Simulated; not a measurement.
# A ladder of settings on generalised stacking fault on (110) of a LiCl-LiBr solid solution (56 atoms), part 2 of 3

One fixed geometry of generalised stacking fault on (110) of a LiCl-LiBr solid solution (56 atoms) is solved on a ladder of settings. A setting counts as converged where the r.m.s. difference of forces stays under 1 % of the r.m.s. force.

Kohn-Sham DFT, PBE, PAW (set soft_2), plane waves.

The cell: 28 Li, 10 Br and 18 Cl. The cell is under 6 Å thick along one periodic direction. The host structure and its lattice constant were typed by rule, without a check against the phase diagram.

So far. Step 3 (Functional RPBE): Forces differ from the reference by 12 meV/Å r.m.s., 2.6 % of their size; the pressure by +1.8 GPa and the gap by +0.26 eV. Step 4 (Support functions high): Forces differ from the reference by 0.045 meV/Å r.m.s., 0.0099 % of their size, well within a tolerance of 1 %; the energy by -0.29 meV/atom. It took 4.2 min and 19 cycles; the reference's time can't be set against it, since the two runs asked for unlike analyses.

### Step 5. Own harder PAW set (780 eV)

Another set of potentials is tried, to see how much of the result hangs on them. The valence count goes from 280 to 380 electrons, so the frozen core changes too. Besides, the cutoff goes from 420 to 780 eV.

This step: Kohn-Sham DFT, PBE, PAW (dft set), plane waves.

Contents of input.yaml:

```yaml
crystal:
  lattice:
    - [7.44767, 0.0, 0.0]
    - [0.0, 5.2663, 0.0]
    - [2.17226, 0.0, 26.26686]
  atoms:
    [... the 56 atom lines of step 2 ...]
kpoints:
  mp_grid: { grid: [2, 3, 1] }
hamiltonian:
  xc: pbe
  pseudopotentials: { kind: paw, source: dft }
scf:
  occupations: { method: fermi_dirac, width: 0.05 }
output:
  forces: true
  stress: true
  populations: true
  dos:
    method: { smearing: { sigma: 0.08 } }
    de: 0.1
    projected: { site_lists: { Br: [Br], Cl: [Cl], Li: [Li] } }
  eigenvalues: true
```

Command:

```console
dft run input.yaml --threads 4 --pin off --max-ram 8192MiB --backend cpu --events-out ev --progress --plain --runs-dir out
```

Numbers of over 12 decimals in the logs are rounded to 6 here.

Log:

```text
[...]
Crystal: 56 atoms, lattice volume = 1030.230 Å³
Basis set: ecut = 780 eV, 50849 PW (Γ), exchange–correlation on 144×96×486 points (8 copies of the dense FFT grid, shifted against one another)
Bands: 246, of which v1, the nominal top of the filled ones, is band 190 counted from 1 (189 counted from 0)
Symmetry: 1 space group operations
[...]
k-points: 4 of 6 (time reversal used)
[...]
SCF iter   1: F=—  HF=-86630.604648 eV  |F-HF|=—  |Δ(HF+E_count)|=         —  Δρ=4.86e-2  dr2=1.94e1  ethr=3.10e-3  ⟨swp⟩=9.5  Hψ=5346  notcnv=0  defer=106
[...]
SCF iter   8: F=—  HF=-86623.551429 eV  |F-HF|=—  |Δ(HF+E_count)|=   8.94e-4  Δρ=9.33e-6  dr2=1.25e-6  ethr=2.79e-9  ⟨swp⟩=2.0  Hψ=1544  notcnv=0  defer=199
SCF iter   9: F=-86623.551430 eV  HF=-86623.551430 eV  |F-HF|=1.11e-8  |Δ(HF+E_count)|=   1.33e-6  Δρ=2.61e-6  dr2=9.11e-8  ethr=2.63e-11  ⟨swp⟩=22.2  Hψ=8721  notcnv=0
SCF 1 converged in 9 iterations: F = -86623.551430 eV  dr2 = 9.11e-8
[...]
SCF converged after 9 iterations
Free energy (F): -86623.551430 eV
[...]
Internal energy: -86623.551430 eV  (E = F + TS)
E sigma→0 (E₀):  -86623.551430 eV
Fermi energy:    5.472180 eV
[...]
Σ components = -86623.551430   (vs F -86623.551430, Δ=0.00e0)
--- Forces (eV/Å), atoms counted from 1 ---
  atom   1  Li    -0.26433217    -0.00014214    -2.19210385
  atom   2  Br     0.40059104    -0.01232571     2.06879825
  atom   3  Li     0.00444679     0.00758366     0.18004753
  atom   4  Cl     0.08315147    -0.01451483     0.02043103
[...]
atom  56  Br    -0.40488222    -0.03362103    -2.34616446
  max |Σ_I F_I| component: 1.61e-4 eV/Å
--- Stress (GPa, compression-positive) ---
        0.701460      -0.003928       0.393511
       -0.003928       0.753264       0.001378
        0.393511       0.001378       2.497690
  P = ⅓ Tr σ = 1.3175 GPa (13.175 kbar)
--- Band table (eV) ---
[...]
--- Löwdin populations: 56 sites ---
  site symbol       q [e]
     0     Li      2.2982
     1     Br     17.6353
     2     Li      2.3182
[...]
55     Br     17.6345
  spilling = 0.004614 (of n_electrons = 380.000000)
```

Elapsed: 2.2 min, on 4 threads of Intel Xeon Platinum 8259CL at 2.50GHz (Skylake/Cascade Lake), shared host; peak memory 6.1 GiB.

The program notes that it cut back its work space to fit the memory limit.

Keys that differ from the reference: hamiltonian.pseudopotentials.kind = "paw" and hamiltonian.pseudopotentials.source = "dft".

Forces differ from the reference by 0.21 meV/Å r.m.s., 0.046 % of their size. It took 2.2 min and 9 cycles; the reference's time can't be set against it, since the two runs asked for unlike analyses.

### Step 6. Cutoff 250 eV

The basis is cut, and this run measures the price in accuracy. It goes from 420 to 250 eV.

This step: Kohn-Sham DFT, PBE, PAW (set soft_2), plane waves.

input.yaml: that of step 5 with these lines changed.

```diff
@@ -11,3 +11,2 @@
   xc: pbe
-  pseudopotentials: { kind: paw, source: dft }
 scf:
@@ -17,3 +16,3 @@
   stress: true
-  populations: true
+  populations: intrinsic
   dos:
@@ -23 +22,3 @@
   eigenvalues: true
+basis:
+  ecutwfc: "250 eV"
```

Log:

```text
Warning: basis.ecutwfc = 250 eV is below the records' recommended 420 eV, and the density's cutoff is lower with it unless basis.ecutrho_ratio is high enough to keep the records' density cutoff: compare with a run at a higher cutoff
[...]
Crystal: 56 atoms, lattice volume = 1030.230 Å³
Basis set: ecut = 250 eV, 9273 PW (Γ), exchange–correlation on 80×60×288 points (8 copies of the dense FFT grid, shifted against one another)
Bands: 196, of which v1, the nominal top of the filled ones, is band 140 counted from 1 (139 counted from 0)
Symmetry: 1 space group operations
[...]
k-points: 4 of 6 (time reversal used)
[...]
SCF iter   1: F=—  HF=-53084.295461 eV  |F-HF|=—  |Δ(HF+E_count)|=         —  Δρ=3.38e-3  dr2=3.45e-2  ethr=1.77e-3  ⟨swp⟩=10.8  Hψ=4497  notcnv=0  defer=66
[...]
SCF iter   8: F=-53084.312330 eV  HF=-53084.312330 eV  |F-HF|=4.91e-9  |Δ(HF+E_count)|=  9.02e-10  Δρ=6.20e-7  dr2=9.61e-9  ethr=3.57e-11  ⟨swp⟩=21.0  Hψ=4897  notcnv=0
SCF 1 converged in 8 iterations: F = -53084.312330 eV  dr2 = 9.61e-9
[...]
SCF converged after 8 iterations
Free energy (F): -53084.312330 eV
[...]
Internal energy: -53084.312330 eV  (E = F + TS)
E sigma→0 (E₀):  -53084.312330 eV
Fermi energy:    4.832091 eV
[...]
--- Forces (eV/Å), atoms counted from 1 ---
  atom   1  Li    -0.26487055    -0.00012499    -2.19714603
  atom   2  Br     0.40236027    -0.01218428     2.07191967
  atom   3  Li     0.00446558     0.00754733     0.18341258
  atom   4  Cl     0.08429984    -0.01495381     0.02155458
  atom   5  Li    -0.14869553    -0.00033857    -0.14587782
  atom   6  Cl     0.02492734     0.00754149    -0.00847112
  atom   7  Li    -0.11999339    -0.01940029     0.11237844
  atom   8  Cl    -0.00399267    -0.02873864     0.03016833
  atom   9  Li    -0.01300956    -0.00045848     0.01378831
  atom  10  Cl     0.02733570    -0.01320178    -0.02162922
  atom  11  Li    -0.01314022    -0.00429490    -0.01195487
  atom  12  Cl     0.05937403     0.03300460    -0.00317013
  atom  13  Li    -0.00703652    -0.00188351     0.00712929
  atom  14  Cl     0.06222614     0.00966271     0.15918720
[...]
atom  55  Li     0.23810737     0.00791706     0.07034923
  atom  56  Br    -0.40511088    -0.03393180    -2.34922848
  max |Σ_I F_I| component: 4.98e-4 eV/Å
--- Stress (GPa, compression-positive) ---
        0.626573      -0.004107       0.392222
       -0.004107       0.671047       0.001520
        0.392223       0.001520       2.436695
  P = ⅓ Tr σ = 1.2448 GPa (12.448 kbar)
--- Band table (eV) ---
[...]
--- intrinsic populations: 56 sites ---
  site symbol       q [e]
     0     Li      2.3241
     1     Br      7.6277
     2     Li      2.3409
[...]
55     Br      7.6292
  spilling = 0.000000 (of n_electrons = 280.000000)
```

Run time: 19 s. Hardware: 4 threads; peak memory 1.7 GiB; 57 s of CPU time.

The program notes that the cutoff lies under the one recommended for these potentials.

Forces differ from the reference by 1.7 meV/Å r.m.s., 0.38 % of their size, within a tolerance of 1 %; the energy by +68 meV/atom, the pressure by -0.073 GPa and the gap by +0.031 eV. The setting is coarser than the default on purpose.

### Step 7. Accuracy high

The program's preset is set to high. The cutoff stays at 420 eV, so this doesn't test the plane-wave basis.

input.yaml: that of step 6 with these lines changed.

```diff
@@ -16,3 +16,3 @@
   stress: true
-  populations: intrinsic
+  populations: true
   dos:
@@ -22,3 +22,2 @@
   eigenvalues: true
-basis:
-  ecutwfc: "250 eV"
+accuracy: high
```

Log:

```text
[...]
Crystal: 56 atoms, lattice volume = 1030.230 Å³
Basis set: ecut = 420 eV, 20197 PW (Γ), exchange–correlation on 120×90×400 points (8 copies of the dense FFT grid, shifted against one another)
Bands: 196, of which v1, the nominal top of the filled ones, is band 140 counted from 1 (139 counted from 0)
Symmetry: 1 space group operations
[...]
k-points: 4 of 6 (time reversal used)
[...]
SCF iter   1: F=—  HF=-53088.126989 eV  |F-HF|=—  |Δ(HF+E_count)|=         —  Δρ=3.85e-4  dr2=7.57e-3  ethr=1.77e-3  ⟨swp⟩=12.8  Hψ=4938  notcnv=0  defer=69
[...]
SCF iter   8: F=—  HF=-53088.122776 eV  |F-HF|=—  |Δ(HF+E_count)|=   1.32e-9  Δρ=2.82e-7  dr2=1.08e-9  ethr=5.63e-12  ⟨swp⟩=2.5  Hψ=946  notcnv=0
SCF iter   9: F=-53088.122776 eV  HF=-53088.122776 eV  |F-HF|=2.18e-11  |Δ(HF+E_count)|=  1.60e-10  Δρ=6.74e-8  dr2=7.04e-11  ethr=1.00e-12  ⟨swp⟩=4.0  Hψ=2146  notcnv=0
SCF 1 converged in 9 iterations: F = -53088.122776 eV  dr2 = 7.04e-11
[...]
SCF converged after 9 iterations
Free energy (F): -53088.122776 eV
[...]
Internal energy: -53088.122776 eV  (E = F + TS)
E sigma→0 (E₀):  -53088.122776 eV
Fermi energy:    4.824313 eV
[...]
Σ components = -53088.122776   (vs F -53088.122776, Δ=0.00e0)
--- Forces (eV/Å), atoms counted from 1 ---
  atom   1  Li    -0.26433756    -0.00013732    -2.19283272
  atom   2  Br     0.40081564    -0.01231234     2.06858746
  atom   3  Li     0.00436405     0.00756211     0.18053841
  atom   4  Cl     0.08350273    -0.01450009     0.02072198
[...]
atom  56  Br    -0.40493980    -0.03364221    -2.34661953
  max |Σ_I F_I| component: 5.27e-6 eV/Å
--- Stress (GPa, compression-positive) ---
        0.700400      -0.003935       0.393129
       -0.003935       0.754682       0.001376
        0.393130       0.001376       2.497500
  P = ⅓ Tr σ = 1.3175 GPa (13.175 kbar)
--- Band table (eV) ---
[...]
--- Löwdin populations: 56 sites ---
  site symbol       q [e]
     0     Li      2.3229
     1     Br      7.5614
     2     Li      2.3400
[...]
55     Br      7.5605
  spilling = 0.006225 (of n_electrons = 280.000000)
```

Wall time 39 s (4 threads); peak memory 3.1 GiB.

Forces differ from the reference by 0.008 meV/Å r.m.s., 0.0018 % of their size, well within a tolerance of 1 %.

### Step 8. Support functions low

With localised support functions most steps grow linearly with size, though the diagonalisation grows faster unless the density matrix is cut; this run measures error and cost at this size. The level low gives here a grid of 36×24×120 points and a radius of 3.97 Å.

This step: Kohn-Sham DFT, PBE, PAW (set soft_2), localised support functions (low).

input.yaml, the sections that differ from step 7:

```yaml
scf:
  occupations: { method: fermi_dirac, width: 0.05 }
  eigensolver: { kind: { support_functions: { accuracy: low } } }
  mixing: { beta: 0.2 }
  max_iter: 150
output:
  forces: true
  stress: true
# crystal, kpoints, hamiltonian: as in step 7
# accuracy: removed
```

Log:

```text
[...]
Crystal: 56 atoms, lattice volume = 1030.230 Å³
Basis set: ecut = 420 eV, 20197 PW (Γ), exchange–correlation on 100×72×360 points (8 copies of the dense FFT grid, shifted against one another)
Bands: 168, of which v1, the nominal top of the filled ones, is band 140 counted from 1 (139 counted from 0)
Symmetry: 1 space group operations
k-points: 4 of 6 (time reversal used)
[...]
Eigensolver: Support functions (low, 36×24×120 points, laid for a spacing of at most 0.228497 Å, radius 3.967916 Å, 3 species' potentials softened for the grid, 3 wholly corrected for its errors in the mean over positions, 3 with the egg-box correction, energy correction by stochastic trace)
[...]
SCF iter   1: F=—  HF=-53085.013398 eV  |F-HF|=—  |Δ(HF+E_count)|=         —  Δρ=2.54e-2  dr2=6.75e0  ethr=1.00e-1
[...]
SCF iter  14: F=—  HF=-53088.130494 eV  |F-HF|=—  |Δ(HF+E_count)|=   3.23e-4  Δρ=5.61e-5  dr2=2.83e-5  ethr=1.53e-8  κ⁻¹=5.1e-6(r=7)
SCF iter  15: F=-53088.130773 eV  HF=-53088.130772 eV  |F-HF|=1.32e-6  |Δ(HF+E_count)|=   2.78e-4  Δρ=1.52e-5  dr2=2.81e-6  ethr=1.01e-8
SCF 1 converged in 15 iterations: F = -53088.136770 eV  dr2 = 2.81e-6
[...]
SCF converged after 15 iterations
[...]
Free energy (F): -53088.136770 eV
[...]
Internal energy: -53088.136770 eV  (E = F + TS)
E sigma→0 (E₀):  -53088.136770 eV
Fermi energy:    4.824404 eV
[...]
Σ components = -53088.136770   (vs F -53088.136770, Δ=0.00e0)
--- Forces (eV/Å), atoms counted from 1 ---
  atom   1  Li    -0.26428707    -0.00013657    -2.19305195
  atom   2  Br     0.40071678    -0.01227543     2.06885040
  atom   3  Li     0.00437026     0.00751793     0.18085441
  atom   4  Cl     0.08345493    -0.01449990     0.02073586
[...]
atom  56  Br    -0.40483953    -0.03351184    -2.34665314
  max |Σ_I F_I| component: 1.95e-3 eV/Å
--- Stress (GPa, compression-positive) ---
        0.702199      -0.003926       0.393569
       -0.003926       0.756007       0.001302
        0.393570       0.001302       2.498797
  P = ⅓ Tr σ = 1.3190 GPa (13.190 kbar)
--- Band table (eV) ---
[...]
```

The job ended after 89 s (4 threads; peak memory 1.6 GiB; 5.6 min of CPU time).

Keys that differ from the reference: support_functions.accuracy = "low", scf.max_iter = 150 and scf.mixing.beta = 0.2.

Forces differ from the reference by 0.14 meV/Å r.m.s., 0.030 % of their size, well within a tolerance of 1 %; the energy by -0.25 meV/atom. It took 89 s and 15 cycles; the reference's time can't be set against it, since the two runs asked for unlike analyses.

### Step 9. Dispersion D3(BJ)+ATM

Semilocal functionals miss long-range dispersion, so a term for it is added. Such a term doesn't depend on the density, so the levels stay.

This step: Kohn-Sham DFT, PBE+D3(BJ) with three-body term, PAW (set soft_2), plane waves.

input.yaml, the sections that differ from step 8:

```yaml
hamiltonian:
  xc: pbe
  dispersion: d3bjatm
scf:
  occupations: { method: fermi_dirac, width: 0.05 }
output:
  forces: true
  stress: true
  populations: true
  dos:
    method: { smearing: { sigma: 0.15 } }
    de: 0.1
    projected: { site_lists: { Br: [Br], Cl: [Cl], Li: [Li] } }
  eigenvalues: true
# crystal, kpoints: as in step 8
```

Log:

```text
[...]
Crystal: 56 atoms, lattice volume = 1030.230 Å³
Basis set: ecut = 420 eV, 20197 PW (Γ), exchange–correlation on 100×72×360 points (8 copies of the dense FFT grid, shifted against one another)
Bands: 196, of which v1, the nominal top of the filled ones, is band 140 counted from 1 (139 counted from 0)
Symmetry: 1 space group operations
[...]
k-points: 4 of 6 (time reversal used)
[...]
SCF iter   1: F=—  HF=-53100.179350 eV  |F-HF|=—  |Δ(HF+E_count)|=         —  Δρ=3.85e-4  dr2=7.57e-3  ethr=1.77e-3  ⟨swp⟩=12.8  Hψ=4908  notcnv=0  defer=65
[...]
SCF iter   6: F=—  HF=-53100.175054 eV  |F-HF|=—  |Δ(HF+E_count)|=   3.01e-7  Δρ=3.40e-6  dr2=2.48e-7  ethr=1.21e-9  ⟨swp⟩=2.0  Hψ=921  notcnv=0  defer=94
SCF iter   7: F=-53100.175054 eV  HF=-53100.175054 eV  |F-HF|=1.25e-8  |Δ(HF+E_count)|=   4.09e-8  Δρ=1.01e-6  dr2=2.30e-8  ethr=3.57e-11  ⟨swp⟩=21.5  Hψ=4928  notcnv=0
SCF 1 converged in 7 iterations: F = -53100.175054 eV  dr2 = 2.30e-8
[...]
SCF converged after 7 iterations
Free energy (F): -53100.175054 eV
[...]
Internal energy: -53100.175054 eV  (E = F + TS)
E sigma→0 (E₀):  -53100.175054 eV
Fermi energy:    4.824337 eV
[...]
Σ components = -53100.175054   (vs F -53100.175054, Δ=0.00e0)
--- Forces (eV/Å), atoms counted from 1 ---
  atom   1  Li    -0.26669594    -0.00019495    -2.18866205
  atom   2  Br     0.40447526    -0.01243367     2.06891111
  atom   3  Li     0.00547069     0.00760550     0.18166018
  atom   4  Cl     0.08248973    -0.01466155     0.02169393
[...]
atom  56  Br    -0.40752638    -0.03384130    -2.34474580
  max |Σ_I F_I| component: 1.56e-4 eV/Å
--- Stress (GPa, compression-positive) ---
       -1.171748      -0.004060       0.395559
       -0.004060      -1.087976       0.001431
        0.395560       0.001431       0.643023
  P = ⅓ Tr σ = -0.5389 GPa (-5.389 kbar)
--- Band table (eV) ---
[...]
--- Löwdin populations: 56 sites ---
  site symbol       q [e]
     0     Li      2.3229
     1     Br      7.5614
     2     Li      2.3400
[...]
55     Br      7.5605
  spilling = 0.006225 (of n_electrons = 280.000000)
```

It took 35 s on 4 threads; peak memory 3.1 GiB; 1.9 min of CPU time.

Forces differ from the reference by 1.3 meV/Å r.m.s., 0.29 % of their size; the pressure by -1.9 GPa.

### Step 10. With scf.algorithm = "density_mixing"

Changed here: scf.algorithm = "density_mixing".

This step: Kohn-Sham DFT, PBE, PAW (set soft_2), plane waves.

input.yaml: that of step 9 with these lines changed.

```diff
@@ -11,5 +11,5 @@
   xc: pbe
-  dispersion: d3bjatm
 scf:
   occupations: { method: fermi_dirac, width: 0.05 }
+  algorithm: density_mixing
 output:
```

Log:

```text
[...]
Crystal: 56 atoms, lattice volume = 1030.230 Å³
Basis set: ecut = 420 eV, 20197 PW (Γ), exchange–correlation on 100×72×360 points (8 copies of the dense FFT grid, shifted against one another)
Bands: 196, of which v1, the nominal top of the filled ones, is band 140 counted from 1 (139 counted from 0)
Symmetry: 1 space group operations
[...]
k-points: 4 of 6 (time reversal used)
[...]
SCF iter   1: F=—  HF=-53088.127062 eV  |F-HF|=—  |Δ(HF+E_count)|=         —  Δρ=3.85e-4  dr2=7.57e-3  ethr=1.77e-3  ⟨swp⟩=12.8  Hψ=4908  notcnv=0  defer=65
[...]
SCF iter   6: F=—  HF=-53088.122767 eV  |F-HF|=—  |Δ(HF+E_count)|=   3.01e-7  Δρ=3.40e-6  dr2=2.48e-7  ethr=1.21e-9  ⟨swp⟩=2.0  Hψ=921  notcnv=0  defer=94
SCF iter   7: F=-53088.122767 eV  HF=-53088.122767 eV  |F-HF|=1.25e-8  |Δ(HF+E_count)|=   4.09e-8  Δρ=1.01e-6  dr2=2.30e-8  ethr=3.57e-11  ⟨swp⟩=21.5  Hψ=4928  notcnv=0
SCF 1 converged in 7 iterations: F = -53088.122767 eV  dr2 = 2.30e-8
[...]
SCF converged after 7 iterations
Free energy (F): -53088.122767 eV
[...]
Internal energy: -53088.122767 eV  (E = F + TS)
E sigma→0 (E₀):  -53088.122767 eV
Fermi energy:    4.824337 eV
[...]
Σ components = -53088.122767   (vs F -53088.122767, Δ=0.00e0)
--- Forces (eV/Å), atoms counted from 1 ---
  atom   1  Li    -0.26433911    -0.00012067    -2.19282814
  atom   2  Br     0.40081741    -0.01231985     2.06858882
  atom   3  Li     0.00436389     0.00754771     0.18054557
  atom   4  Cl     0.08350070    -0.01450264     0.02073385
[...]
atom  56  Br    -0.40494197    -0.03365123    -2.34661176
  max |Σ_I F_I| component: 1.56e-4 eV/Å
--- Stress (GPa, compression-positive) ---
        0.700407      -0.003935       0.393130
       -0.003935       0.754671       0.001377
        0.393131       0.001377       2.497508
  P = ⅓ Tr σ = 1.3175 GPa (13.175 kbar)
--- Band table (eV) ---
[...]
--- Löwdin populations: 56 sites ---
  site symbol       q [e]
     0     Li      2.3229
     1     Br      7.5614
     2     Li      2.3400
[...]
55     Br      7.5605
  spilling = 0.006225 (of n_electrons = 280.000000)
```

The job ended after 36 s (4 threads; peak memory 3 GiB).

Forces differ from the reference by 0 meV/Å r.m.s., 1.0e-4 % of their size. The change had no effect here: energy, forces and cycles are those of the reference.

### Step 11. The ladder side by side

Differences are against the plane-wave reference (Kohn-Sham DFT, PBE, PAW (set soft_2), plane waves), whose r.m.s. force component is 0.455 eV/Å. Energies are set beside the reference only for runs with its functional, potentials and electron count. The program adds a Pulay correction for the finite basis to its stress, so pressure follows the cutoff otherwise than in a code without one. Times are for 4 threads of Intel Xeon Platinum 8259CL at 2.50GHz (Skylake/Cascade Lake), shared host. The reference's time includes the DOS, ELF and grids, which some other runs skip.

```tsv
run	Δ force, r.m.s. (meV/Å)	share of r.m.s. force (%)	Δ energy (meV/atom)	Δ pressure (GPa)	Δ gap (eV)	cycles	time	host memory (GiB)
reference	-	-	-	-	-	7	50 s	3.0
functional RPBE	11.7	2.58	-	1.83	0.263	7	41 s	3.0
support functions high	0.045	0.0099	-0.293	-0.0026	-3.0e-4	19	4.2 min	3.3
own harder PAW set (780 eV)	0.21	0.0463	-	-1.0e-4	-0.0012	9	2.2 min	6.1
cutoff 250 eV	1.72	0.379	68.0	-0.0728	0.0312	8	19 s	1.7
accuracy high	0.008	0.0018	-2.0e-4	0	0	9	39 s	3.1
support functions low	0.136	0.0299	-0.250	0.0015	9.0e-4	15	89 s	1.6
dispersion D3(BJ)+ATM	1.32	0.291	-	-1.86	0	7	35 s	3.1
scf.algorithm = "density_mixing"	0	1.0e-4	0	0	0	7	36 s	3.0
```

(Continued in part 3 of 3.)

[Logs are printed without paths, hosts, clocks, repeated set-up lines and the standing remarks that a program may print on its own settings, such as how far it seeks lower states.]

[Hosts, paths, dates, database ids (printed as entryN), source tags and the programs' standing remarks are cut or masked in the printed files.]
